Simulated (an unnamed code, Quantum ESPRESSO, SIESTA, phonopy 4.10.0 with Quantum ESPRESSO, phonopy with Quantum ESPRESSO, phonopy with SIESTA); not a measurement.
# Li3SI (Pm-3m): converging finite-displacement phonons

Aim: how the phonons of Li3SI (Pm-3m) from displaced cells move with one setting.

Calculated with Quantum ESPRESSO 7.5; DFT LDA, scalar-relativistic, plane waves, JTH PAW pseudopotentials (first level).

The structure was built from a prototype and need not be the compound's stable phase.

## (1) The structure

The structure is cubic, space group Pm-3m (No. 221). The conventional cell has a = 5.304 Å, b = 5.304 Å, c = 5.304 Å, α = 90.00°, β = 90.00°, γ = 90.00°. Nearest to I lie 12 Li at 3.75 Å. Nearest to S lie 6 Li at 2.65 Å. Nearest to Li lie 2 S at 2.65 Å. Farther neighbours and most contacts between anions are not listed.

## (2) A probe with smearing

A cheap run with smearing and empty bands tells whether the crystal has a gap, which sets the smearing width and the k meshes later on.

This step: DFT LDA, scalar-relativistic, plane waves, PAW; PAW set soft_1 (unnamed code).

The input, input.yaml:

```yaml
crystal:
  lattice:
    - [5.304, 0.0, 0.0]
    - [0.0, 5.304, 0.0]
    - [0.0, 0.0, 5.304]
  atoms:
    - { symbol: I, position: [0.0, 0.0, 0.0] }
    - { symbol: S, position: [0.5, 0.5, 0.5] }
    - { symbol: Li, position: [0.5, 0.5, 0.0] }
    - { symbol: Li, position: [0.5, 0.0, 0.5] }
    - { symbol: Li, position: [0.0, 0.5, 0.5] }
kpoints:
  mp_grid: { grid: [4, 4, 4] }
hamiltonian:
  xc: lda
  pseudopotentials: { kind: paw, paw: { folder: soft_1 }, xc_functional: pbe }
scf:
  occupations: { method: gaussian, width: 0.1 }
output:
  forces: true
  stress: true
  eigenvalues: true
```

The run is started by

```console
dft run input.yaml --threads 4 --pin off --max-ram 9216MiB --backend cpu --events-out ev --progress --plain --runs-dir out
```

Numbers of over 12 decimals in the logs are rounded to 6 here.

The log of the run:

```text
Engine: dft, aarch64-unknown-linux-gnu
Pseudopotentials: kind: paw
Pseudopotential: I, paw, valence charge 17, recommended cutoff 420 eV (normal), soft_1/I.paw
Pseudopotential: S, paw, valence charge 6, recommended cutoff 420 eV (normal), soft_1/S.paw
Pseudopotential: Li, paw, valence charge 3, recommended cutoff 420 eV (normal), soft_1/Li.paw
Functional definition: SPW92
  exchange = slater_x
  correlation = pw_c
Crystal: 5 atoms, lattice volume = 149.214 Å³
Basis set: ecut = 420 eV, 2945 PW (Γ)
Bands: 21, of which v1, the nominal top of the filled ones, is band 16 counted from 1 (15 counted from 0)
Symmetry: 48 space group operations
Space group: Pm-3m (ITA 221), of the structure as read, at distance tolerance 5.3e-5 Å
k-points: 10 of 64
Non-local potential: I, projectors of the file, l = 0: 2, l = 1: 2, l = 2: 2, l = 3: 1
Non-local potential: S, projectors of the file, l = 0: 2, l = 1: 2, l = 2: 1
[...]
Σ components = -8835.453098   (vs F -8835.453098, Δ=0.00e0)
--- Forces (eV/Å), atoms counted from 1 ---
  atom   1  I     -0.00000000     0.00000000    -0.00000000
  atom   2  S      0.00000000     0.00000000     0.00000000
  atom   3  Li     0.00000000    -0.00000000     0.00000000
  atom   4  Li     0.00000000    -0.00000000     0.00000000
  atom   5  Li     0.00000000    -0.00000000     0.00000000
  max |Σ_I F_I| component: 1.26e-29 eV/Å
--- Stress (GPa, compression-positive) ---
       -5.706297       0.000000       0.000000
        0.000000      -5.706297       0.000000
        0.000000       0.000000      -5.706297
  P = ⅓ Tr σ = -5.7063 GPa (-57.063 kbar)
--- Band table (eV; the first three rows and the last of 10) ---
  k-point 0: bands = [... 12 lower, -0.8081, 0.3164, 0.3164, 0.3164, 3.0082, 5.0676, 5.0676, 8.2432]
  k-point 1: bands = [... 12 lower, -0.6462, -0.1077, 0.1592, 0.1592, 3.8289, 5.2318, 5.6539, 7.0513]
  k-point 2: bands = [... 12 lower, -0.2792, -0.2792, -0.2066, -0.2066, 5.0012, 5.4829, 5.6572, 6.7448]
  k-point 9: bands = [... 12 lower, -0.8442, -0.2397, -0.2397, -0.2397, 5.9896, 5.9896, 5.9896, 6.5357]
[key lines of the parts left out:]
SCF converged after 8 iterations
Free energy (F): -8835.453098 eV
Fermi energy:    1.740078 eV
```

Elapsed: 1.3 s, on 4 threads of Arm Neoverse V1, shared host; peak memory 0.37 GiB; 2.9 s of CPU time.

Numbers from this step:

```
pressure          : -5.706 GPa
gap on the k-mesh : 2.543 eV
volume per atom   : 29.84 Å³
```

A gap of 2.5 eV opens on this mesh, so the crystal is taken as an insulator; the start stands at -5.7 GPa.

## (3) Relaxing the cell, Quantum ESPRESSO LDA

A level has its own equilibrium cell, which is sought here; levels that aren't relaxed below take the first one's cell. Plane waves with JTH PAW potentials: the basis doesn't move with the atoms and converges with the cutoff.

This step: DFT LDA, scalar-relativistic, plane waves, JTH PAW pseudopotentials (Quantum ESPRESSO 7.5).

The input, relax.py:

```python
import os
import numpy as np
from ase.io import read, write
from ase.calculators.espresso import Espresso, EspressoProfile
from ase.constraints import FixSymmetry
from ase.optimize import BFGS
from ase.filters import FrechetCellFilter

def calculator(label):
    return Espresso(profile=EspressoProfile(command='mpirun -n 4 pw.x -nk 4', pseudo_dir=os.path.abspath('pseudo')), directory=label,
                    pseudopotentials={'I': 'I.upf', 'S': 'S.upf', 'Li': 'Li.upf'}, kpts=(4, 4, 4),
                    input_data=dict(ecutwfc=68.0, ecutrho=340.0, occupations='smearing', smearing='gaussian', degauss=0.002, conv_thr=1e-10,
                                    mixing_beta=0.7, electron_maxstep=200, tprnfor=True, tstress=True, disk_io='none'))

atoms = read('POSCAR')
atoms.set_constraint(FixSymmetry(atoms, symprec=1e-3))
atoms.calc = calculator('relax')
opt = BFGS(FrechetCellFilter(atoms), trajectory='relax.traj')
if not opt.run(fmax=0.002, steps=80):
    raise RuntimeError('relaxation not converged')
print('cell', atoms.cell.cellpar().round(4), 'volume per atom', round(atoms.get_volume() / len(atoms), 4))
```

The input, POSCAR:

```
I  S  Li
 1.0000000000000000
     5.3040000000000003    0.0000000000000000    0.0000000000000000
     0.0000000000000000    5.3040000000000003    0.0000000000000000
     0.0000000000000000    0.0000000000000000    5.3040000000000003
 I   S   Li 
   1   1   3
Direct
  0.0000000000000000  0.0000000000000000  0.0000000000000000
  0.5000000000000000  0.5000000000000000  0.5000000000000000
  0.5000000000000000  0.5000000000000000  0.0000000000000000
  0.5000000000000000  0.0000000000000000  0.5000000000000000
  0.0000000000000000  0.5000000000000000  0.5000000000000000
```

The run is started by

```console
python relax.py
```

The log of the run:

```text
[clock times left out]
Step          Energy          fmax
BFGS:    0    -6474.999292        1.058863
BFGS:    1    -6475.047030        1.045712
BFGS:    2    -6475.614982        0.837178
BFGS:    3    -6476.036226        0.554080
BFGS:    4    -6476.261065        0.179475
BFGS:    5    -6476.281896        0.038096
BFGS:    6    -6476.282823        0.001933
cell [ 4.6165  4.6165  4.6165 90.     90.     90.    ] volume per atom 19.6769
```

Step by step:

| step | energy less that of the first step (eV) | volume (Å³) |
| --- | --- | --- |
| 1 | 0.0000 | 149.21 |
| 2 | -0.0477 | 147.87 |
| 3 | -0.6157 | 131.15 |
| 4 | -1.0369 | 116.32 |
| 5 | -1.2618 | 103.16 |
| 6 | -1.2826 | 97.40 |
| 7 | -1.2835 | 98.38 |

| cell as run | before | after | change |
| --- | --- | --- | --- |
| a (Å) | 5.304 | 4.616 | -13.0 % |
| b (Å) | 5.304 | 4.616 | -13.0 % |
| c (Å) | 5.304 | 4.616 | -13.0 % |
| volume (Å³/atom) | 29.84 | 19.68 | -34.1 % |

Final coordinates:

```
I S Li
1.0
     4.61646    0.00000    0.00000
     0.00000    4.61646    0.00000
     0.00000    0.00000    4.61646
I S Li
1 1 3
Direct
  0.00000 0.00000 0.00000
  0.50000 0.50000 0.50000
  0.50000 0.50000 0.00000
  0.50000 0.00000 0.50000
  0.00000 0.50000 0.50000
```

Worked out from the results:

```
volume per atom : 19.68 Å³
```

The cutoff is raised for this step, since the stress converges more slowly than the forces and a low one would shrink the cell.

## (4) Forces on displaced atoms, Quantum ESPRESSO LDA (own cell)

At the zone centre all cells move alike, so single atoms of the unit cell are moved, by 0.02 Å along the few directions that symmetry leaves unlike. A plane-wave run of another program serves as the yardstick of the series.

The input, forces.py:

```python
import os
import numpy as np
from ase.io import read, write
from ase.calculators.espresso import Espresso, EspressoProfile
from glob import glob

def calculator(label):
    return Espresso(profile=EspressoProfile(command='mpirun -n 4 pw.x -nk 4', pseudo_dir=os.path.abspath('pseudo')), directory=label,
                    pseudopotentials={'I': 'I.upf', 'S': 'S.upf', 'Li': 'Li.upf'}, kpts=(4, 4, 4),
                    input_data=dict(ecutwfc=50.0, ecutrho=250.0, occupations='smearing', smearing='gaussian', degauss=0.002, conv_thr=1e-10,
                                    mixing_beta=0.7, electron_maxstep=200, tprnfor=True, tstress=False, disk_io='none'))

forces = []
for name in sorted(glob('POSCAR-*')):
    atoms = read(name, format='vasp')
    atoms.calc = calculator(name.replace('POSCAR', 'disp'))
    forces.append(atoms.get_forces())
    print(name, 'energy', round(atoms.get_potential_energy(), 6), 'eV  largest force', round(float(abs(forces[-1]).max()), 5), 'eV/A', flush=True)
np.save('forces.npy', np.array(forces))
```

The input, POSCAR:

```
I  S  Li
 1.0000000000000000
     4.6164561999999982    0.0000000000000000    0.0000000000000000
     0.0000000000000000    4.6164561999999982    0.0000000000000000
     0.0000000000000000    0.0000000000000000    4.6164561999999982
 I   S   Li 
   1   1   3
Direct
  0.0000000000000000  0.0000000000000000  0.0000000000000000
  0.5000000000000000  0.5000000000000000  0.5000000000000000
  0.5000000000000000  0.5000000000000000  0.0000000000000000
  0.5000000000000000  0.0000000000000000  0.5000000000000000
  0.0000000000000000  0.5000000000000000  0.5000000000000000
```

The input, displace.py:

```python
import phonopy
from phonopy.interface.calculator import read_crystal_structure, write_supercells_with_displacements

cell, info = read_crystal_structure('POSCAR', interface_mode='vasp')
ph = phonopy.Phonopy(cell, supercell_matrix=[1, 1, 1], primitive_matrix='P')
ph.generate_displacements(distance=0.02)
write_supercells_with_displacements('vasp', ph.supercell, ph.supercells_with_displacements)
ph.save('phonopy_disp.yaml')
print(len(ph.supercells_with_displacements), 'displaced supercells of', len(ph.supercell), 'atoms')
```

The run is started by

```console
python displace.py
python forces.py
```

The log of the run:

```text
POSCAR-001 energy -6476.269366 eV  largest force 0.02717 eV/A
POSCAR-002 energy -6476.268231 eV  largest force 0.13329 eV/A
POSCAR-003 energy -6476.268972 eV  largest force 0.08387 eV/A
```

The largest force components lie between 0.027 and 0.13 eV/Å. The forces are taken at 50 Ry, well under the cutoff of the relaxation, so they carry a larger basis error.

## (5) Force constants by phonopy, Quantum ESPRESSO LDA (own cell)

Forces over shifts give the constants, symmetry fills in the rest, and the drift of the forces is removed so that the acoustic modes vanish at Γ.

The input, phonons.py:

```python
import numpy as np
import phonopy

ph = phonopy.load('phonopy_disp.yaml', produce_fc=False, is_nac=False)
f = np.load('forces.npy')
ph.forces = f - f.mean(axis=1, keepdims=True)
ph.produce_force_constants()
ph.symmetrize_force_constants()
ph.run_qpoints([[0, 0, 0]])
print('THz', np.round(ph.qpoints.frequencies[0], 3))
ph.set_irreps([0, 0, 0], degeneracy_tolerance=0.05)
ph.show_irreps()
```

The run is started by

```console
python phonons.py
```

The log of the run:

```text
THz [-1.492 -1.492 -1.492 -1.212 -1.212 -1.212 -0.    -0.     0.     4.054
  4.054  4.054 15.751 15.751 15.751]

-------------------------------
  Irreducible representations
-------------------------------
q-point: [0. 0. 0.]
Point group: m-3m
Point group at q-point: m-3m

Original rotation matrices:

     1         2         3         4         5         6
 --------  --------  --------  --------  --------  --------
  1  0  0  -1  0  0   0 -1  0   0  1  0  -1  0  0   1  0  0
  0  1  0   0 -1  0   1  0  0  -1  0  0   0 -1  0   0  1  0
  0  0  1   0  0 -1   0  0  1   0  0 -1   0  0  1   0  0 -1

     7         8         9        10        11        12
 --------  --------  --------  --------  --------  --------
  0  1  0   0 -1  0   1  0  0  -1  0  0   0 -1  0   0  1  0
 -1  0  0   1  0  0   0 -1  0   0  1  0  -1  0  0   1  0  0
  0  0  1   0  0 -1   0  0 -1   0  0  1   0  0 -1   0  0  1

    13        14        15        16        17        18
 --------  --------  --------  --------  --------  --------
 -1  0  0   1  0  0   0  1  0   0 -1  0   0  0  1   0  0 -1
  0  1  0   0 -1  0   1  0  0  -1  0  0   1  0  0  -1  0  0
  0  0 -1   0  0  1   0  0 -1   0  0  1   0  1  0   0 -1  0

    19        20        21        22        23        24
 --------  --------  --------  --------  --------  --------
  0  0  1   0  0 -1   0  0  1   0  0 -1   0  0  1   0  0 -1
  0 -1  0   0  1  0  -1  0  0   1  0  0   0  1  0   0 -1  0
  1  0  0  -1  0  0   0 -1  0   0  1  0  -1  0  0   1  0  0

    25        26        27        28        29        30
 --------  --------  --------  --------  --------  --------
  0  0 -1   0  0  1   0  0 -1   0  0  1   0  0 -1   0  0  1
  1  0  0  -1  0  0   0 -1  0   0  1  0  -1  0  0   1  0  0
  0 -1  0   0  1  0  -1  0  0   1  0  0   0  1  0   0 -1  0

    31        32        33        34        35        36
 --------  --------  --------  --------  --------  --------
  0  0 -1   0  0  1   0  1  0   0 -1  0   1  0  0  -1  0  0
[...]
37        38        39        40        41        42
 --------  --------  --------  --------  --------  --------
[...]
43        44        45        46        47        48
 --------  --------  --------  --------  --------  --------
[...]
Transformation matrix:

 1.000  0.000  0.000
 0.000  1.000  0.000
 0.000  0.000  1.000

Rotation matrices after transformation matrix:

     E         i        C4        S4       C4^2       sgh
 --------  --------  --------  --------  --------  --------
[...]
C4        S4       C4^2       sgh       C2        sgd
 --------  --------  --------  --------  --------  --------
[...]
C4^2       sgh       C2        sgd       C3        S6
 --------  --------  --------  --------  --------  --------
[...]
C2        sgd       C3        S6        C4        S4
 --------  --------  --------  --------  --------  --------
[...]
C3        S6        C2        sgd       C3        S6
 --------  --------  --------  --------  --------  --------
[...]
C4        S4        C3        S6        C4        S4
 --------  --------  --------  --------  --------  --------
[...]
0  1  0   0 -1  0   0  0  1   0  0 -1   0  0  1   0  0 -1
  1  0  0  -1  0  0   1  0  0  -1  0  0   0 -1  0   0  1  0

    C3        S6        C2        sgd       C3        S6
 --------  --------  --------  --------  --------  --------
  0 -1  0   0  1  0  -1  0  0   1  0  0   0 -1  0   0  1  0
  0  0  1   0  0 -1   0  0  1   0  0 -1   0  0 -1   0  0  1
 -1  0  0   1  0  0   0  1  0   0 -1  0   1  0  0  -1  0  0

    C2        sgd       C3        S6        C4        S4
 --------  --------  --------  --------  --------  --------
 -1  0  0   1  0  0   0  1  0   0 -1  0   1  0  0  -1  0  0
  0  0 -1   0  0  1   0  0 -1   0  0  1   0  0 -1   0  0  1
  0 -1  0   0  1  0  -1  0  0   1  0  0   0  1  0   0 -1  0

Character table:

  1 (  -1.492): T2u
    ( 3,   0.0) ( 3, 180.0) ( 1, 180.0) ( 1,   0.0) ( 1, 180.0) ( 1,   0.0)
    ( 1, 180.0) ( 1,   0.0) ( 1, 180.0) ( 1,   0.0) ( 1,   0.0) ( 1, 180.0)
    ( 1, 180.0) ( 1,   0.0) ( 1,   0.0) ( 1, 180.0) ( 0,   0.0) ( 0,   0.0)
    ( 1,   0.0) ( 1, 180.0) ( 0,   0.0) ( 0,   0.0) ( 1, 180.0) ( 1,   0.0)
    ( 0,   0.0) ( 0,   0.0) ( 1,   0.0) ( 1, 180.0) ( 0,   0.0) ( 0,   0.0)
    ( 1, 180.0) ( 1,   0.0) ( 0,   0.0) ( 0,   0.0) ( 1, 180.0) ( 1,   0.0)
    ( 0,   0.0) ( 0,   0.0) ( 1,   0.0) ( 1, 180.0) ( 0,   0.0) ( 0,   0.0)
    ( 1,   0.0) ( 1, 180.0) ( 0,   0.0) ( 0,   0.0) ( 1, 180.0) ( 1,   0.0)

  4 (  -1.212): T1u
    ( 3,   0.0) ( 3, 180.0) ( 1,   0.0) ( 1, 180.0) ( 1, 180.0) ( 1,   0.0)
    ( 1,   0.0) ( 1, 180.0) ( 1, 180.0) ( 1,   0.0) ( 1, 180.0) ( 1,   0.0)
    ( 1, 180.0) ( 1,   0.0) ( 1, 180.0) ( 1,   0.0) ( 0,   0.0) ( 0,   0.0)
    ( 1, 180.0) ( 1,   0.0) ( 0,   0.0) ( 0,   0.0) ( 1,   0.0) ( 1, 180.0)
    ( 0,   0.0) ( 0,   0.0) ( 1, 180.0) ( 1,   0.0) ( 0,   0.0) ( 0,   0.0)
    ( 1,   0.0) ( 1, 180.0) ( 0,   0.0) ( 0,   0.0) ( 1,   0.0) ( 1, 180.0)
    ( 0,   0.0) ( 0,   0.0) ( 1, 180.0) ( 1,   0.0) ( 0,   0.0) ( 0,   0.0)
    ( 1, 180.0) ( 1,   0.0) ( 0,   0.0) ( 0,   0.0) ( 1,   0.0) ( 1, 180.0)

  7 (   0.000): T1u
[...]
10 (   4.054): T1u
[...]
13 (  15.751): T1u
    ( 3,   0.0) ( 3, 180.0) ( 1,   0.0) ( 1, 180.0) ( 1, 180.0) ( 1,   0.0)
    ( 1,   0.0) ( 1, 180.0) ( 1, 180.0) ( 1,   0.0) ( 1, 180.0) ( 1,   0.0)
    ( 1, 180.0) ( 1,   0.0) ( 1, 180.0) ( 1,   0.0) ( 0,   0.0) ( 0,   0.0)
    ( 1, 180.0) ( 1,   0.0) ( 0,   0.0) ( 0,   0.0) ( 1,   0.0) ( 1, 180.0)
    ( 0,   0.0) ( 0,   0.0) ( 1, 180.0) ( 1,   0.0) ( 0,   0.0) ( 0,   0.0)
    ( 1,   0.0) ( 1, 180.0) ( 0,   0.0) ( 0,   0.0) ( 1,   0.0) ( 1, 180.0)
    ( 0,   0.0) ( 0,   0.0) ( 1, 180.0) ( 1,   0.0) ( 0,   0.0) ( 0,   0.0)
    ( 1, 180.0) ( 1,   0.0) ( 0,   0.0) ( 0,   0.0) ( 1,   0.0) ( 1, 180.0)
```

Numbers from this step:

* highest optical zone-centre mode (no LO-TO term): 525.4 cm⁻¹
* lowest optical zone-centre mode: -49.78 cm⁻¹

No LO-TO term; unit eigenvectors of the mass-weighted matrix. The modes at Γ (shares of kinetic energy by element, %) (negative means imaginary):

| mode | frequency (cm⁻¹) | symmetry | I % | S % | Li % |
| --- | --- | --- | --- | --- | --- |
| 1 | -49.8 | T2u | 0 | 0 | 100 |
| 2 | -49.8 | T2u | 0 | 0 | 100 |
| 3 | -49.8 | T2u | 0 | 0 | 100 |
| 4 | -40.4 | T1u | 16 | 3 | 81 |
| 5 | -40.4 | T1u | 16 | 3 | 81 |
| 6 | -40.4 | T1u | 16 | 3 | 81 |
| 7 | 0.0 | T1u | 71 | 18 | 12 |
| 8 | 0.0 | T1u | 71 | 18 | 12 |
| 9 | 0.0 | T1u | 71 | 18 | 12 |
| 10 | 135.2 | T1u | 13 | 63 | 24 |
| 11 | 135.2 | T1u | 13 | 63 | 24 |
| 12 | 135.2 | T1u | 13 | 63 | 24 |
| 13 | 525.4 | T1u | 0 | 16 | 84 |
| 14 | 525.4 | T1u | 0 | 16 | 84 |
| 15 | 525.4 | T1u | 0 | 16 | 84 |

Displacements in mode 3 (-49.8 cm⁻¹), the largest set to 1:
```
I1   0.00  0.00  0.00
S2   0.00  0.00  0.00
Li3  0.02 -0.68  0.00
Li4 -0.02  0.00 -1.00
Li5  0.00  0.68  1.00
```

Displacements in mode 11 (135.2 cm⁻¹), the largest set to 1:
```
I1   0.01  0.18 -0.23
S2  -0.06 -0.81  1.00
Li3  0.04  0.55  0.90
Li4  0.04 -0.73 -0.68
Li5 -0.06  0.55 -0.68
```

The lowest optical mode at Γ is imaginary, 50i cm⁻¹.

## (6) Forces on displaced atoms, cutoff 600 Ry

The cutoff sets the plane-wave basis or, with atomic orbitals, the real-space grid on which the energy ripples as atoms move; second derivatives magnify both errors, so it is scanned. Strictly confined atomic orbitals (DZ) keep the basis small; forces then carry an error of the basis and a ripple from the real-space grid.

This step: DFT LDA, numerical atomic orbitals (DZ), PseudoDojo norm-conserving pseudopotentials converted to PSML (SIESTA 5.4.2).

The input, forces.py:

```python
import os
import numpy as np
from ase.io import read, write
from ase.units import Rydberg
from ase.calculators.siesta import Siesta
from ase.calculators.siesta.parameters import Species
from glob import glob

def calculator(label):
    return Siesta(label='siesta', directory=label, command='mpirun -n 4 siesta < PREFIX.fdf > PREFIX.out', xc='PW92', basis_set='DZ',
                  energy_shift=0.01 * Rydberg, mesh_cutoff=600 * Rydberg, spin='non-polarized', pseudo_path=os.path.abspath('pseudo'), symlink_pseudos=True,
                  species=[Species(symbol=e, basis_set='DZ', pseudopotential=e + '.psml') for e in ['I', 'S', 'Li']],
                  fdf_arguments={'kgrid.MonkhorstPack': ['4 0 0 0.0', '0 4 0 0.0', '0 0 4 0.0'], 'SCF.DM.Tolerance': 1e-6, 'MaxSCFIterations': 200, 'SCF.MustConverge': True,
                                 'ElectronicTemperature': '0.01 eV', 'SCF.Mixer.Weight': 0.2, 'SCF.Mixer.History': 8, 'Diag.ParallelOverK': True, 'PAO.Polarization.NonPerturbative': True})

forces = []
for name in sorted(glob('POSCAR-*')):
    atoms = read(name, format='vasp')
    atoms.calc = calculator(name.replace('POSCAR', 'disp'))
    forces.append(atoms.get_forces())
    print(name, 'energy', round(atoms.get_potential_energy(), 6), 'eV  largest force', round(float(abs(forces[-1]).max()), 5), 'eV/A', flush=True)
np.save('forces.npy', np.array(forces))
```

POSCAR is that of step 4.

displace.py is that of step 4.

The run is started by

```console
python displace.py
python forces.py
```

The log of the run:

```text
POSCAR-001 energy -1239.257036 eV  largest force 0.02653 eV/A
POSCAR-002 energy -1239.255496 eV  largest force 0.1803 eV/A
POSCAR-003 energy -1239.256262 eV  largest force 0.13517 eV/A
```

The largest force components lie between 0.027 and 0.18 eV/Å.

(Continued in part 2 of 3.)

[Host names and launcher messages were left out of these logs when they were recorded.]

[Logs are printed without paths, hosts, clocks, repeated set-up lines and the standing remarks that a program may print on its own settings, such as how far it seeks lower states.]

[Hosts, paths, dates, database ids (printed as entryN), source tags and the programs' standing remarks are cut or masked in the printed files.]
